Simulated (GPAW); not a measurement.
# Screening of a field by 2H-CrOSe monolayer

How does 2H-CrOSe monolayer screen a perpendicular field?

Main program and level: GPAW 26.7.0; GPAW, PAW setups; layer in a repeated cell with vacuum, relaxation of atoms and in-plane cell, in the first sound run; inputs show where later runs differ.

## Step 1: The structure

The cell holds 3 atoms: 1 Se, 1 Cr and 1 O. Its edges and angles: a = 2.927 Å, b = 2.927 Å, c = 18.738 Å, α = 90.0°, β = 90.0°, γ = 120.0°. Vacuum lies along c.

## Step 2: Relaxation

Forces are removed first; all later runs use this geometry.

Input file run.py:

```python
import json
import numpy as np
from ase import Atoms
from ase.filters import FrechetCellFilter
from ase.optimize import BFGS
from gpaw import GPAW, PW

slab = Atoms(
    ['Se', 'Cr', 'O'],
    positions=[
        [-0.00000, 1.68978, 8.00000],
        [0.00000, 0.00000, 9.80291],
        [-0.00000, 1.68978, 10.73748]],
    cell=[[2.92678, 0.0, 0.0], [-1.46339, 2.53467, 0.0], [0.0, 0.0, 18.7375]],
    pbc=[True, True, True])

slab.calc = GPAW(mode=PW(600), xc='PBE', kpts={'size': (12, 12, 1), 'gamma': True},
                 occupations={'name': 'fermi-dirac', 'width': 0.05}, nbands='160%',
                 convergence={'density': 1e-05}, maxiter=200,
                 symmetry={'tolerance': 1e-3}, txt='slab.txt')
result = {}
# The in-plane cell is free; stress needs a cell that repeats along all three vectors
path = []
opt = BFGS(FrechetCellFilter(slab, mask=[1, 1, 0, 0, 0, 1]), maxstep=0.2)
opt.attach(lambda: path.append((slab.get_potential_energy(), slab.positions.tolist(), slab.get_forces().tolist())))
result['relaxed'] = bool(opt.run(fmax=0.02, steps=45))
result['path'] = path
result['cell'] = slab.cell.tolist()
print('in-plane lattice', slab.cell.cellpar().round(4)[[0, 1, 5]])
energy = slab.get_potential_energy()
fermi = slab.calc.get_fermi_level()
v = slab.calc.get_electrostatic_potential().mean((0, 1)) - fermi
n = slab.calc.get_pseudo_density().mean((0, 1))
L = slab.cell[2, 2]
z = np.arange(len(v)) * L / len(v)
low, high = slab.positions[:, 2].min(), slab.positions[:, 2].max()
below, above = np.interp([low - 5.8, high + 5.8], z, v)
slopes = [np.interp(x, z, np.gradient(v, z)) for x in (low - 5.8, high + 5.8)]
eps = np.array([[slab.calc.get_eigenvalues(k, s) for k in range(len(slab.calc.get_ibz_k_points()))]
                for s in range(slab.calc.get_number_of_spins())]) - fermi
top, bottom = eps[eps < 0].max(), eps[eps > 0].min()
dipole = slab.get_dipole_moment()[2]
print(f'energy {energy:.4f} eV, Fermi level {fermi:.4f} eV, dipole {dipole:.5f} e A')
print(f'potential 5.8 A off the faces, from the Fermi level: lower {below:.4f} eV, upper {above:.4f} eV')
print(f'slope of the potential there: lower {slopes[0]:.5f}, upper {slopes[1]:.5f} eV/A')
print(f'nearest levels on the mesh: {top:.4f} and {bottom:.4f} eV')
print('magnetic moment', round(slab.get_magnetic_moment(), 3))
result.update(energy=energy, fermi=fermi, dipole=dipole, below=below, above=above, slopes=slopes, edges=[top, bottom],
              z=z.tolist(), v=v.tolist(), n=n.tolist(), positions=slab.positions.tolist(),
              forces=slab.get_forces(apply_constraint=False).tolist(), moments=slab.get_magnetic_moments().tolist())
json.dump(result, open('result.json', 'w'))
```

Run with:

```sh
OMP_NUM_THREADS=1 OPENBLAS_NUM_THREADS=1 python run.py
```

Log:

```text
Step          Energy          fmax
BFGS:    0      -20.574972        0.884200
BFGS:    1      -20.590005        0.683417
BFGS:    2      -20.605993        0.242919
BFGS:    3      -20.607767        0.064682
BFGS:    4      -20.607237        0.051613
BFGS:    5      -20.606214        0.018988
in-plane lattice [  2.9214   2.9214 120.    ]
energy -20.6001 eV, Fermi level -1.2900 eV, dipole -0.14665 e A
potential 5.8 A off the faces, from the Fermi level: lower 4.8198 eV, upper 5.6644 eV
slope of the potential there: lower -0.19175, upper -0.19151 eV/A
nearest levels on the mesh: -0.0428 and 0.0394 eV
magnetic moment 0.0
```

Run time: 5 min. Hardware: 1 thread of Intel Xeon Platinum 8259CL at 2.50GHz (Skylake/Cascade Lake), shared host; peak memory 0.27 GiB.

This run has no spin polarisation, although Cr can carry a moment.

This step gave:

```yaml
dipole_along_the_normal: -0.1467 e·Å
levels_nearest_the_fermi_level_on_the_mesh: -0.04279, 0.03942 eV from the Fermi level
```

The electrostatic potential energy of an electron (without an applied field's), less the Fermi level, planar mean oscillates, so the rows of the table below give means over windows of 1 Å about each position, cut where the curve ends. Its maxima inside the range that stand out by 2 % of the span (Å: eV): 8.9: -5.18, 10.4: -9.21, 12.4: 6.40. Its minima: 8.1: -28.3, 9.7: -18.1, 10.7: -11.9.

Electrostatic potential energy of an electron (without an applied field's), less the Fermi level, planar mean against z; means over each step:

z (Å), electrostatic potential energy of an electron (without an applied field's), less the Fermi level, planar mean (eV) and a bar from the least value:
```
        0        5.2 #############################
        1        5.1 #############################
        2        4.9 ############################
        3        4.7 ############################
        4        4.5 ############################
        5        4.3 ############################
        6        3.9 ###########################
        7       -0.5 ######################
        8      -21.0 
        9       -8.3 ##############
       10      -14.0 ########
       11       -4.4 ##################
       12        6.1 ##############################
       13        6.3 ##############################
       14        6.2 ##############################
       15        6.0 ##############################
       16        5.8 #############################
       17        5.6 #############################
       18        5.4 #############################
```

The pseudo valence density, planar mean oscillates, so the rows of the table below give means over windows of 1 Å about each position, cut where the curve ends. Its maxima inside the range that stand out by 2 % of the span (Å: e/Å³): 7.6: 0.483, 8.5: 0.547, 9.9: 0.650, 10.8: 1.01. Its minima: 8.0: 0.255, 9.0: 0.402, 10.1: 0.613.

Pseudo valence density, planar mean against z; means over each step:

```
z (Å)  pseudo valence density, planar mean (e/Å³)
    4                                      2.3e-5
    5                                      5.3e-4
    6                                      0.0117
    7                                       0.189
    8                                       0.408
    9                                       0.455
   10                                       0.662
   11                                       0.669
   12                                      0.0399
   13                                      8.7e-4
   14                                      2.7e-5
```

The relaxation lowered the energy of the cell by 0.0343 eV (energies extrapolated to zero smearing; the optimiser's log prints free energies). The largest force left on a free atom is 0.019 eV/Å.

## Step 3: Plane waves, PBE

The work function is the vacuum plateau of the electrostatic potential less the Fermi level; a dipole layer lets the two faces have plateaus of their own.

This step: GPAW, PAW setups; slab in vacuum (GPAW 26.7.0).

run.py: that of step 2 with these lines changed.

```diff
@@ -3,4 +3,2 @@
 from ase import Atoms
-from ase.filters import FrechetCellFilter
-from ase.optimize import BFGS
 from gpaw import GPAW, PW
@@ -10,21 +8,14 @@
     positions=[
-        [-0.00000, 1.68978, 8.00000],
-        [0.00000, 0.00000, 9.80291],
-        [-0.00000, 1.68978, 10.73748]],
-    cell=[[2.92678, 0.0, 0.0], [-1.46339, 2.53467, 0.0], [0.0, 0.0, 18.7375]],
-    pbc=[True, True, True])
+        [-0.00000, 1.68667, 8.00000],
+        [0.00000, 0.00000, 9.72979],
+        [-0.00000, 1.68667, 10.73150]],
+    cell=[[2.9214, -0.0, 0.0], [-1.4607, 2.53001, 0.0], [0.0, 0.0, 18.7315]],
+    pbc=[True, True, False])
 
-slab.calc = GPAW(mode=PW(600), xc='PBE', kpts={'size': (12, 12, 1), 'gamma': True},
+slab.calc = GPAW(mode=PW(500), xc='PBE', kpts={'size': (12, 12, 1), 'gamma': True},
                  occupations={'name': 'fermi-dirac', 'width': 0.05}, nbands='160%',
                  convergence={'density': 1e-05}, maxiter=200,
+                 poissonsolver={'dipolelayer': 'xy'},
                  symmetry={'tolerance': 1e-3}, txt='slab.txt')
 result = {}
-# The in-plane cell is free; stress needs a cell that repeats along all three vectors
-path = []
-opt = BFGS(FrechetCellFilter(slab, mask=[1, 1, 0, 0, 0, 1]), maxstep=0.2)
-opt.attach(lambda: path.append((slab.get_potential_energy(), slab.positions.tolist(), slab.get_forces().tolist())))
-result['relaxed'] = bool(opt.run(fmax=0.02, steps=45))
-result['path'] = path
-result['cell'] = slab.cell.tolist()
-print('in-plane lattice', slab.cell.cellpar().round(4)[[0, 1, 5]])
 energy = slab.get_potential_energy()
```

Log:

```text
energy -20.2440 eV, Fermi level -1.3299 eV, dipole -0.11095 e A
potential 5.8 A off the faces, from the Fermi level: lower 3.9398 eV, upper 6.6607 eV
slope of the potential there: lower 0.00048, upper -0.00012 eV/A
nearest levels on the mesh: -0.0445 and 0.0373 eV
magnetic moment 0.0
```

Run time: 33 s. Hardware: 1 thread; peak memory 0.2 GiB.

This step gave:

| Quantity | Value |
| --- | --- |
| dipole along the normal | -0.1109 e·Å |
| levels nearest the Fermi level on the mesh | -0.04455, 0.03733 eV from the Fermi level |
| upper work function | 6.661 eV |
| lower work function | 3.940 eV |

Table of electrostatic potential energy of an electron (without an applied field's), less the Fermi level, planar mean by z:

```
z (Å)  electrostatic potential energy of an electron (without an applied field's), less the Fermi level, planar mean (eV)
  0.0                                                                                                                5.30
  0.5                                                                                                                3.94
  1.0                                                                                                                3.94
  1.5                                                                                                                3.94
  2.0                                                                                                                3.94
  2.5                                                                                                                3.94
  3.0                                                                                                                3.94
  3.5                                                                                                                3.94
  4.0                                                                                                                3.94
  4.5                                                                                                                3.94
  5.0                                                                                                                3.93
  5.5                                                                                                                3.90
  6.0                                                                                                                3.77
  6.5                                                                                                                3.18
  7.0                                                                                                               0.439
  7.5                                                                                                               -10.6
  8.0                                                                                                               -28.3
  8.5                                                                                                               -11.5
  9.0                                                                                                               -5.63
  9.5                                                                                                               -15.4
 10.0                                                                                                               -14.5
 10.5                                                                                                               -10.3
 11.0                                                                                                               -3.90
 11.5                                                                                                                5.06
 12.0                                                                                                                6.42
 12.5                                                                                                                6.62
 13.0                                                                                                                6.65
 13.5                                                                                                                6.66
 14.0                                                                                                                6.66
 14.5                                                                                                                6.66
 15.0                                                                                                                6.66
 15.5                                                                                                                6.66
 16.0                                                                                                                6.66
 16.5                                                                                                                6.66
 17.0                                                                                                                6.66
 17.5                                                                                                                6.66
 18.0                                                                                                                6.66
 18.5                                                                                                                6.17
```

Pseudo valence density, planar mean against z:

```
z (Å)  pseudo valence density, planar mean (e/Å³)
 0.00                                      2.1e-6
 0.57                                     -1.4e-6
 0.96                                     -1.5e-6
 1.53                                      2.4e-6
 1.91                                      2.4e-6
 2.48                                     -1.6e-6
 3.06                                      3.9e-6
 3.44                                      6.8e-6
 4.01                                      1.9e-5
 4.59                                      1.2e-4
 4.97                                      3.8e-4
 5.54                                     0.00211
 5.93                                     0.00674
 6.50                                      0.0390
 7.07                                       0.200
 7.45                                       0.437
 8.03                                       0.256
 8.60                                       0.511
 8.98                                       0.403
 9.56                                       0.582
 9.94                                       0.631
10.51                                       0.918
11.09                                       0.591
11.47                                       0.150
12.04                                      0.0156
12.62                                     0.00181
13.00                                      4.3e-4
13.57                                      5.4e-5
13.95                                      1.4e-5
14.53                                      4.2e-6
15.10                                           0
15.48                                           0
16.06                                      2.1e-6
16.63                                     -1.0e-6
17.01                                     -1.1e-6
17.58                                      2.0e-6
17.97                                      2.0e-6
18.54                                     -1.3e-6
```

The potential is flat to 4.8e-4 eV/Å where it is read, so the vacuum is wide enough.

(Continued in part 2 of 3.)

[Logs are printed without paths, hosts, clocks, repeated set-up lines and the standing remarks that a program may print on its own settings, such as how far it seeks lower states.]

[Hosts, paths, dates, database ids (printed as entryN), source tags and the programs' standing remarks are cut or masked in the printed files.]
